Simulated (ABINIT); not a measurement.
## NaMgF3 (Pm-3m): a self-consistent loop beyond G0W0, cycle by cycle

Wanted: G0W0 and self-consistent gaps of NaMgF3 (Pm-3m), with the cost of the cycles.

Method: LDA and many-body steps on it, plane waves, in ABINIT 10.8.3.

Most raw output is cut from this account.

## 1. Starting point

Symmetry: Pm-3m, No. 221, cubic system. Conventional cell: a = 3.951 Å, b = 3.951 Å, c = 3.951 Å, α = 90.00°, β = 90.00°, γ = 90.00°. Na has 12 F at 2.79 Å nearest. Nearest to Mg lie 6 F at 1.98 Å. F has 2 Mg at 1.98 Å and 4 Na at 2.79 Å nearest. Farther neighbours and most contacts between anions are not listed.

The cell and positions are those that the Materials Project relaxed with its own functionals (PBE, PBE+U or r2SCAN), kept fixed.

## 2. Empty states on the mesh, 2×2×2 mesh, 49 bands

This step: ABINIT 10.8.3; DFT, LDA, plane waves, norm-conserving pseudopotentials.

The sums over transitions need many empty states on a uniform mesh; this step solves for them.

run.abi

```
acell 3*1.0 Angstrom
rprim 
  3.950839000000 0.000000000000 0.000000000000
  0.000000000000 3.950839000000 0.000000000000
  0.000000000000 0.000000000000 3.950839000000
ntypat 3
znucl 11 12 9
natom 5
typat 1 2 3 3 3
xred 
  0.000000000000 0.000000000000 0.000000000000
  0.500000000000 0.500000000000 0.500000000000
  0.500000000000 0.500000000000 0.000000000000
  0.500000000000 0.000000000000 0.500000000000
  0.000000000000 0.500000000000 0.500000000000
pp_dirpath "pseudos"
pseudos "Na.upf, Mg.upf, F.upf"
ecut 38
ngkpt 2 2 2
nshiftk 1
shiftk 0 0 0
kptopt 1
chksymbreak 0
iscf -2
irdden 1
istwfk *1
nband 49
nbdbuf 4
tolwfr 1e-09
nstep 60
prtvol 0
indata_prefix "in"
outdata_prefix "out"
tmpdata_prefix "tmp"
```

The run is started by

```bash
$ OMP_NUM_THREADS=1 mpirun -n 4 abinit run.abi > log
```

Wall time 4.7 s (4 MPI ranks of Intel Xeon 6975P-C (Granite Rapids), shared host); peak memory 0.31 GiB.

Numbers from this step:

```yaml
gap: 5.650 eV
k_of_the_valence_top: 0.5, 0.5, 0.5
k_of_the_conduction_bottom: 0, 0, 0
least_direct_gap: 6.107 eV
k_points_computed: 4
lowest_point_of_the_top_converged_band_above_the_valence_top: 30.56 eV
```

On this mesh the gap is 5.650 eV.

The density comes from a self-consistent run that is not shown.

## 3. Screening, 2×2×2 mesh, 45 bands, screening to 87.1 eV

The RPA dielectric matrix is built and inverted for each q.

This step: RPA screening on LDA, plane waves, norm-conserving pseudopotentials.

Changes to run.abi since step 2:

```diff
@@ -23,10 +23,11 @@
 chksymbreak 0
-iscf -2
-irdden 1
 istwfk *1
-nband 49
-nbdbuf 4
-tolwfr 1e-09
-nstep 60
-prtvol 0
+occopt 1
+irdwfk 1
+optdriver 3
+nband 45
+ecuteps 3.2
+inclvkb 2
+awtr 1
+symchi 1
 indata_prefix "in"
```

Run time: 3.5 s. Hardware: 4 MPI ranks; peak memory 0.59 GiB; 13 s of CPU time.

Numbers from this step:

```yaml
eps_infinity_with_local_fields_on_this_mesh_along_the_program_s_q_direction: 1.897
the_same_without_local_fields: 1.955
plasma_frequency: 29.91 eV
plane_waves_in_the_screening_matrix: 123
```

Local fields lower ε∞ by 3 %. On a Γ-centred mesh this coarse the value itself is usually too large, while a short band sum pulls it down.

## 4. G0W0

The self-energy is evaluated for the states that the input lists, and the levels follow from it, in one-shot runs by the linearised quasiparticle equation.

This step: G0W0 on LDA, plane waves, norm-conserving pseudopotentials.

Changes to run.abi since step 3:

```diff
@@ -26,8 +26,17 @@
 irdwfk 1
-optdriver 3
+optdriver 4
 nband 45
+gwcalctyp 0
+ecutsigx 38
+symsigma 1
+nkptgw 2
+kptgw 
+  0.5000000000 0.5000000000 0.5000000000
+  0.0000000000 0.0000000000 0.0000000000
+bdgw 
+  18 24
+  18 22
 ecuteps 3.2
-inclvkb 2
-awtr 1
-symchi 1
+irdscr 1
+ppmodel 1
 indata_prefix "in"
```

Elapsed: 3 s, on 4 MPI ranks; peak memory 0.18 GiB.

This step gave:

- G0W0 gap on the points computed: 10.37 eV
- starting gap on the mesh: 5.650 eV
- k of the valence top: 0.5, 0.5, 0.5
- k of the conduction bottom: 0, 0, 0
- Z at the valence top: 0.82
- Z at the conduction bottom: 0.902
- least direct G0W0 gap on the computed points: 10.87 eV

The gap on the mesh goes from 5.65 eV to 10.37 eV, a correction of +4.72 eV.

## 5. Self-consistent COHSEX, cycle 1

This step: self-consistent COHSEX on LDA, plane waves, norm-conserving pseudopotentials.

Changes to run.abi since step 4:

```diff
@@ -28,15 +28,19 @@
 nband 45
-gwcalctyp 0
+gwcalctyp 27
 ecutsigx 38
-symsigma 1
-nkptgw 2
+symsigma 0
+nkptgw 4
 kptgw 
+  0.0000000000 0.0000000000 0.0000000000
+  0.5000000000 0.0000000000 0.0000000000
+  0.5000000000 0.5000000000 0.0000000000
   0.5000000000 0.5000000000 0.5000000000
-  0.0000000000 0.0000000000 0.0000000000
 bdgw 
-  18 24
-  18 22
+  12 36
+  12 36
+  12 36
+  12 36
 ecuteps 3.2
 irdscr 1
-ppmodel 1
+rhoqpmix 0.3
 indata_prefix "in"
```

The job ended after 10 s (4 MPI ranks; peak memory 1.3 GiB; 40 s of CPU time).

Numbers from this step:

```yaml
quasiparticle_gap_on_the_mesh: 11.64 eV
gap_of_the_density_functional_on_the_mesh: 5.650 eV
k_of_the_valence_top: 0.5, 0.5, 0.5
k_of_the_conduction_bottom: 0, 0, 0
z_at_the_valence_top: 1
z_at_the_conduction_bottom: 1
least_direct_quasiparticle_gap_on_the_computed_points: 12.13 eV
```

Against G0W0 in ABINIT (2×2×2 mesh, 45 bands, screening to 87.1 eV, Godby-Needs plasmon pole), the gap moves by +1.269 eV.

## 6. Screening, 2×2×2 mesh, 45 bands, screening to 87.1 eV

This step: RPA screening on LDA, plane waves, norm-conserving pseudopotentials.

Changes to run.abi since step 5:

```diff
@@ -26,21 +26,15 @@
 irdwfk 1
-optdriver 4
+optdriver 3
 nband 45
+ecuteps 3.2
+inclvkb 2
+awtr 1
+symchi 1
 gwcalctyp 27
-ecutsigx 38
-symsigma 0
-nkptgw 4
-kptgw 
-  0.0000000000 0.0000000000 0.0000000000
-  0.5000000000 0.0000000000 0.0000000000
-  0.5000000000 0.5000000000 0.0000000000
-  0.5000000000 0.5000000000 0.5000000000
-bdgw 
-  12 36
-  12 36
-  12 36
-  12 36
-ecuteps 3.2
-irdscr 1
-rhoqpmix 0.3
+nfreqre 1
+nfreqim 0
+mbpt_sciss 6.336 eV
+nqptdm 1
+qptdm 
+  0 0 0
 indata_prefix "in"
```

The job ended after 3 s (4 MPI ranks; peak memory 0.15 GiB; 11 s of CPU time).

This step gave:

```
ε∞ with local fields, on this mesh, along the program's q direction : 1.617
the same without local fields                                       : 1.647
plasma frequency                                                    : 29.91 eV
plane waves in the screening matrix                                 : 123
```

This screening uses the functional's bands under a rigid shift, the mean opening of the cycle before.

## 7. Screening, 2×2×2 mesh, 45 bands, screening to 87.1 eV

This step: RPA screening on LDA from quasiparticle energies and orbitals, plane waves, norm-conserving pseudopotentials.

Changes to run.abi since step 6:

```diff
@@ -35,6 +35,8 @@
 nfreqim 0
-mbpt_sciss 6.336 eV
-nqptdm 1
+irdqps 1
+nqptdm 3
 qptdm 
-  0 0 0
+  0.5000000000 0.0000000000 0.0000000000
+  0.5000000000 0.5000000000 0.0000000000
+  0.5000000000 0.5000000000 0.5000000000
 indata_prefix "in"
```

mrgscr.stdin

```
2
merged
q0_SCR
out_SCR
1
```

The run is started by

```bash
$ OMP_NUM_THREADS=1 mpirun -n 4 abinit run.abi > log; mrgscr < mrgscr.stdin
```

Elapsed: 2.7 s, on 4 MPI ranks; peak memory 0.13 GiB.

This step gave:

```yaml
plasma_frequency: 29.91 eV
plane_waves_in_the_screening_matrix: 123
```

This screening reads the quasiparticle levels of the cycle before.

## 8. Self-consistent COHSEX, cycle 2

The corrected levels of the last cycle go back in.

This step: self-consistent COHSEX on LDA, plane waves, norm-conserving pseudopotentials.

Changes to run.abi since step 7:

```diff
@@ -26,14 +26,10 @@
 irdwfk 1
-optdriver 3
+optdriver 4
 nband 45
-ecuteps 3.2
-inclvkb 2
-awtr 1
-symchi 1
 gwcalctyp 27
-nfreqre 1
-nfreqim 0
-irdqps 1
-nqptdm 3
-qptdm 
+ecutsigx 38
+symsigma 0
+nkptgw 4
+kptgw 
+  0.0000000000 0.0000000000 0.0000000000
   0.5000000000 0.0000000000 0.0000000000
@@ -41,2 +37,11 @@
   0.5000000000 0.5000000000 0.5000000000
+bdgw 
+  12 36
+  12 36
+  12 36
+  12 36
+ecuteps 3.2
+irdscr 1
+irdqps 1
+rhoqpmix 0.3
 indata_prefix "in"
```

The run is started by

```bash
$ OMP_NUM_THREADS=1 mpirun -n 4 abinit run.abi > log
```

Run time: 10 s. Hardware: 4 MPI ranks; peak memory 1.3 GiB.

This step gave:

```
quasiparticle gap on the mesh                         : 12.94 eV
gap of the density functional on the mesh             : 5.650 eV
k of the valence top                                  : 0.5, 0.5, 0.5
k of the conduction bottom                            : 0, 0, 0
least direct quasiparticle gap on the computed points : 13.42 eV
```

Against the cycle before, the gap moves by +1.294 eV.

## 9. Screening, 2×2×2 mesh, 45 bands, screening to 87.1 eV

This step: RPA screening on LDA, plane waves, norm-conserving pseudopotentials.

Changes to run.abi since step 8:

```diff
@@ -26,22 +26,15 @@
 irdwfk 1
-optdriver 4
+optdriver 3
 nband 45
+ecuteps 3.2
+inclvkb 2
+awtr 1
+symchi 1
 gwcalctyp 27
-ecutsigx 38
-symsigma 0
-nkptgw 4
-kptgw 
-  0.0000000000 0.0000000000 0.0000000000
-  0.5000000000 0.0000000000 0.0000000000
-  0.5000000000 0.5000000000 0.0000000000
-  0.5000000000 0.5000000000 0.5000000000
-bdgw 
-  12 36
-  12 36
-  12 36
-  12 36
-ecuteps 3.2
-irdscr 1
-irdqps 1
-rhoqpmix 0.3
+nfreqre 1
+nfreqim 0
+mbpt_sciss 7.600 eV
+nqptdm 1
+qptdm 
+  0 0 0
 indata_prefix "in"
```

The job ended after 3 s (4 MPI ranks; peak memory 0.14 GiB; 11 s of CPU time).

This step gave:

* ε∞ with local fields, on this mesh, along the program's q direction: 1.582
* the same without local fields: 1.609
* plasma frequency: 29.91 eV
* plane waves in the screening matrix: 123

This screening uses the functional's bands under a rigid shift, the mean opening of the cycle before.

## 10. Screening, 2×2×2 mesh, 45 bands, screening to 87.1 eV

This step: RPA screening on LDA from quasiparticle energies and orbitals, plane waves, norm-conserving pseudopotentials.

Changes to run.abi since step 9:

```diff
@@ -35,6 +35,8 @@
 nfreqim 0
-mbpt_sciss 7.600 eV
-nqptdm 1
+irdqps 1
+nqptdm 3
 qptdm 
-  0 0 0
+  0.5000000000 0.0000000000 0.0000000000
+  0.5000000000 0.5000000000 0.0000000000
+  0.5000000000 0.5000000000 0.5000000000
 indata_prefix "in"
```

mrgscr.stdin is that of step 7.

The run is started by

```bash
$ OMP_NUM_THREADS=1 mpirun -n 4 abinit run.abi > log; mrgscr < mrgscr.stdin
```

Run time: 2.7 s. Hardware: 4 MPI ranks; peak memory 0.13 GiB; 9.9 s of CPU time.

Numbers from this step:

- plasma frequency: 29.91 eV
- plane waves in the screening matrix: 123

This screening reads the quasiparticle levels of the cycle before.

## 11. Self-consistent COHSEX, cycle 3

This step: self-consistent COHSEX on LDA, plane waves, norm-conserving pseudopotentials.

Changes to run.abi since step 10:

```diff
@@ -26,14 +26,10 @@
 irdwfk 1
-optdriver 3
+optdriver 4
 nband 45
-ecuteps 3.2
-inclvkb 2
-awtr 1
-symchi 1
 gwcalctyp 27
-nfreqre 1
-nfreqim 0
-irdqps 1
-nqptdm 3
-qptdm 
+ecutsigx 38
+symsigma 0
+nkptgw 4
+kptgw 
+  0.0000000000 0.0000000000 0.0000000000
   0.5000000000 0.0000000000 0.0000000000
@@ -41,2 +37,11 @@
   0.5000000000 0.5000000000 0.5000000000
+bdgw 
+  12 36
+  12 36
+  12 36
+  12 36
+ecuteps 3.2
+irdscr 1
+irdqps 1
+rhoqpmix 0.3
 indata_prefix "in"
```

The run is started by

```bash
$ OMP_NUM_THREADS=1 mpirun -n 4 abinit run.abi > log
```

Wall time 9.7 s (4 MPI ranks); peak memory 1.2 GiB; 38 s of CPU time.

This step gave:

```
quasiparticle gap on the mesh                         : 13.11 eV
gap of the density functional on the mesh             : 5.650 eV
k of the valence top                                  : 0.5, 0.5, 0.5
k of the conduction bottom                            : 0, 0, 0
least direct quasiparticle gap on the computed points : 13.60 eV
```

Against the cycle before, the gap moves by +0.176 eV.

## 12. Screening, 2×2×2 mesh, 45 bands, screening to 87.1 eV

This step: RPA screening on LDA, plane waves, norm-conserving pseudopotentials.

Changes to run.abi since step 11:

```diff
@@ -26,22 +26,15 @@
 irdwfk 1
-optdriver 4
+optdriver 3
 nband 45
+ecuteps 3.2
+inclvkb 2
+awtr 1
+symchi 1
 gwcalctyp 27
-ecutsigx 38
-symsigma 0
-nkptgw 4
-kptgw 
-  0.0000000000 0.0000000000 0.0000000000
-  0.5000000000 0.0000000000 0.0000000000
-  0.5000000000 0.5000000000 0.0000000000
-  0.5000000000 0.5000000000 0.5000000000
-bdgw 
-  12 36
-  12 36
-  12 36
-  12 36
-ecuteps 3.2
-irdscr 1
-irdqps 1
-rhoqpmix 0.3
+nfreqre 1
+nfreqim 0
+mbpt_sciss 7.752 eV
+nqptdm 1
+qptdm 
+  0 0 0
 indata_prefix "in"
```

Wall time 2.9 s (4 MPI ranks); peak memory 0.14 GiB; 11 s of CPU time.

This step gave:

```
ε∞ with local fields, on this mesh, along the program's q direction : 1.578
the same without local fields                                       : 1.605
plasma frequency                                                    : 29.91 eV
plane waves in the screening matrix                                 : 123
```

This screening uses the functional's bands under a rigid shift, the mean opening of the cycle before.

## 13. Screening, 2×2×2 mesh, 45 bands, screening to 87.1 eV

This step: RPA screening on LDA from quasiparticle energies and orbitals, plane waves, norm-conserving pseudopotentials.

Changes to run.abi since step 12:

```diff
@@ -35,6 +35,8 @@
 nfreqim 0
-mbpt_sciss 7.752 eV
-nqptdm 1
+irdqps 1
+nqptdm 3
 qptdm 
-  0 0 0
+  0.5000000000 0.0000000000 0.0000000000
+  0.5000000000 0.5000000000 0.0000000000
+  0.5000000000 0.5000000000 0.5000000000
 indata_prefix "in"
```

mrgscr.stdin is that of step 10.

The run is started by

```bash
$ OMP_NUM_THREADS=1 mpirun -n 4 abinit run.abi > log; mrgscr < mrgscr.stdin
```

Run time: 2.7 s. Hardware: 4 MPI ranks; peak memory 0.13 GiB; 9.8 s of CPU time.

This step gave:

```
plasma frequency                    : 29.91 eV
plane waves in the screening matrix : 123
```

This screening reads the quasiparticle levels of the cycle before.

## 14. Self-consistent COHSEX, cycle 4

This step: self-consistent COHSEX on LDA, plane waves, norm-conserving pseudopotentials.

Changes to run.abi since step 13:

```diff
@@ -26,14 +26,10 @@
 irdwfk 1
-optdriver 3
+optdriver 4
 nband 45
-ecuteps 3.2
-inclvkb 2
-awtr 1
-symchi 1
 gwcalctyp 27
-nfreqre 1
-nfreqim 0
-irdqps 1
-nqptdm 3
-qptdm 
+ecutsigx 38
+symsigma 0
+nkptgw 4
+kptgw 
+  0.0000000000 0.0000000000 0.0000000000
   0.5000000000 0.0000000000 0.0000000000
@@ -41,2 +37,11 @@
   0.5000000000 0.5000000000 0.5000000000
+bdgw 
+  12 36
+  12 36
+  12 36
+  12 36
+ecuteps 3.2
+irdscr 1
+irdqps 1
+rhoqpmix 0.3
 indata_prefix "in"
```

The run is started by

```bash
$ OMP_NUM_THREADS=1 mpirun -n 4 abinit run.abi > log
```

The job ended after 9.6 s (4 MPI ranks; peak memory 1.3 GiB; 38 s of CPU time).

This step gave:

* quasiparticle gap on the mesh: 13.02 eV
* gap of the density functional on the mesh: 5.650 eV
* k of the valence top: 0.5, 0.5, 0.5
* k of the conduction bottom: 0, 0, 0
* least direct quasiparticle gap on the computed points: 13.50 eV

Against the cycle before, the gap moves by −0.098 eV.

## 15. Screening, 2×2×2 mesh, 45 bands, screening to 87.1 eV

This step: RPA screening on LDA, plane waves, norm-conserving pseudopotentials.

Changes to run.abi since step 14:

```diff
@@ -26,22 +26,15 @@
 irdwfk 1
-optdriver 4
+optdriver 3
 nband 45
+ecuteps 3.2
+inclvkb 2
+awtr 1
+symchi 1
 gwcalctyp 27
-ecutsigx 38
-symsigma 0
-nkptgw 4
-kptgw 
-  0.0000000000 0.0000000000 0.0000000000
-  0.5000000000 0.0000000000 0.0000000000
-  0.5000000000 0.5000000000 0.0000000000
-  0.5000000000 0.5000000000 0.5000000000
-bdgw 
-  12 36
-  12 36
-  12 36
-  12 36
-ecuteps 3.2
-irdscr 1
-irdqps 1
-rhoqpmix 0.3
+nfreqre 1
+nfreqim 0
+mbpt_sciss 7.650 eV
+nqptdm 1
+qptdm 
+  0 0 0
 indata_prefix "in"
```

Elapsed: 3.5 s, on 4 MPI ranks; peak memory 0.59 GiB; 13 s of CPU time.

Numbers from this step:

- ε∞ with local fields, on this mesh, along the program's q direction: 1.581
- the same without local fields: 1.608
- plasma frequency: 29.91 eV
- plane waves in the screening matrix: 123

This screening uses the functional's bands under a rigid shift, the mean opening of the cycle before.

## 16. Screening, 2×2×2 mesh, 45 bands, screening to 87.1 eV

This step: RPA screening on LDA from quasiparticle energies and orbitals, plane waves, norm-conserving pseudopotentials.

Changes to run.abi since step 15:

```diff
@@ -35,6 +35,8 @@
 nfreqim 0
-mbpt_sciss 7.650 eV
-nqptdm 1
+irdqps 1
+nqptdm 3
 qptdm 
-  0 0 0
+  0.5000000000 0.0000000000 0.0000000000
+  0.5000000000 0.5000000000 0.0000000000
+  0.5000000000 0.5000000000 0.5000000000
 indata_prefix "in"
```

mrgscr.stdin is that of step 13.

The run is started by

```bash
$ OMP_NUM_THREADS=1 mpirun -n 4 abinit run.abi > log; mrgscr < mrgscr.stdin
```

The job ended after 2.7 s (4 MPI ranks; peak memory 0.13 GiB).

Numbers from this step:

| Item | Value |
| --- | --- |
| plasma frequency | 29.91 eV |
| plane waves in the screening matrix | 123 |

This screening reads the quasiparticle levels of the cycle before.

## 17. Self-consistent COHSEX, cycle 5

This step: self-consistent COHSEX on LDA, plane waves, norm-conserving pseudopotentials.

Changes to run.abi since step 16:

```diff
@@ -26,14 +26,10 @@
 irdwfk 1
-optdriver 3
+optdriver 4
 nband 45
-ecuteps 3.2
-inclvkb 2
-awtr 1
-symchi 1
 gwcalctyp 27
-nfreqre 1
-nfreqim 0
-irdqps 1
-nqptdm 3
-qptdm 
+ecutsigx 38
+symsigma 0
+nkptgw 4
+kptgw 
+  0.0000000000 0.0000000000 0.0000000000
   0.5000000000 0.0000000000 0.0000000000
@@ -41,2 +37,11 @@
   0.5000000000 0.5000000000 0.5000000000
+bdgw 
+  12 36
+  12 36
+  12 36
+  12 36
+ecuteps 3.2
+irdscr 1
+irdqps 1
+rhoqpmix 0.3
 indata_prefix "in"
```

The run is started by

```bash
$ OMP_NUM_THREADS=1 mpirun -n 4 abinit run.abi > log
```

Run time: 10 s. Hardware: 4 MPI ranks; peak memory 1.3 GiB; 39 s of CPU time.

This step gave:

```
quasiparticle gap on the mesh                         : 12.88 eV
gap of the density functional on the mesh             : 5.650 eV
k of the valence top                                  : 0.5, 0.5, 0.5
k of the conduction bottom                            : 0, 0, 0
least direct quasiparticle gap on the computed points : 13.37 eV
```

Against the cycle before, the gap moves by −0.136 eV.

## 18. Screening, 2×2×2 mesh, 45 bands, screening to 87.1 eV

This step: RPA screening on LDA, plane waves, norm-conserving pseudopotentials.

Changes to run.abi since step 17:

```diff
@@ -26,22 +26,15 @@
 irdwfk 1
-optdriver 4
+optdriver 3
 nband 45
+ecuteps 3.2
+inclvkb 2
+awtr 1
+symchi 1
 gwcalctyp 27
-ecutsigx 38
-symsigma 0
-nkptgw 4
-kptgw 
-  0.0000000000 0.0000000000 0.0000000000
-  0.5000000000 0.0000000000 0.0000000000
-  0.5000000000 0.5000000000 0.0000000000
-  0.5000000000 0.5000000000 0.5000000000
-bdgw 
-  12 36
-  12 36
-  12 36
-  12 36
-ecuteps 3.2
-irdscr 1
-irdqps 1
-rhoqpmix 0.3
+nfreqre 1
+nfreqim 0
+mbpt_sciss 7.519 eV
+nqptdm 1
+qptdm 
+  0 0 0
 indata_prefix "in"
```

The job ended after 3 s (4 MPI ranks; peak memory 0.14 GiB; 11 s of CPU time).

This step gave:

* ε∞ with local fields, on this mesh, along the program's q direction: 1.584
* the same without local fields: 1.612
* plasma frequency: 29.91 eV
* plane waves in the screening matrix: 123

This screening uses the functional's bands under a rigid shift, the mean opening of the cycle before.

## 19. Screening, 2×2×2 mesh, 45 bands, screening to 87.1 eV

This step: RPA screening on LDA from quasiparticle energies and orbitals, plane waves, norm-conserving pseudopotentials.

Changes to run.abi since step 18:

```diff
@@ -35,6 +35,8 @@
 nfreqim 0
-mbpt_sciss 7.519 eV
-nqptdm 1
+irdqps 1
+nqptdm 3
 qptdm 
-  0 0 0
+  0.5000000000 0.0000000000 0.0000000000
+  0.5000000000 0.5000000000 0.0000000000
+  0.5000000000 0.5000000000 0.5000000000
 indata_prefix "in"
```

mrgscr.stdin is that of step 16.

The run is started by

```bash
$ OMP_NUM_THREADS=1 mpirun -n 4 abinit run.abi > log; mrgscr < mrgscr.stdin
```

It took 2.7 s on 4 MPI ranks; peak memory 0.13 GiB; 9.8 s of CPU time.

Numbers from this step:

```yaml
plasma_frequency: 29.91 eV
plane_waves_in_the_screening_matrix: 123
```

This screening reads the quasiparticle levels of the cycle before.

(Part 1 of 2 ends here.)

[Paths, hosts, dates, memory and timing lines, banners, echoed tables and standing remarks are left out of the program output.]

[Logs are printed without paths, hosts, clocks, repeated set-up lines and the standing remarks that a program may print on its own settings, such as how far it seeks lower states.]

[Runs of the session that timed out or met a known fault of the program may be left out.]

[Hosts, paths, dates, database ids (printed as entryN), source tags and the programs' standing remarks are cut or masked in the printed files.]

[G0W0 gaps are taken among the corrected bands and points alone; a level outside them can change the order at an edge.]

[Where the unnamed code stands beside ABINIT at settings called matched, ABINIT's density can come from a denser mesh and the files from another edition; pairs whose starting gaps differed by over 0.03 eV were left out, so agreement reads better than it is.]
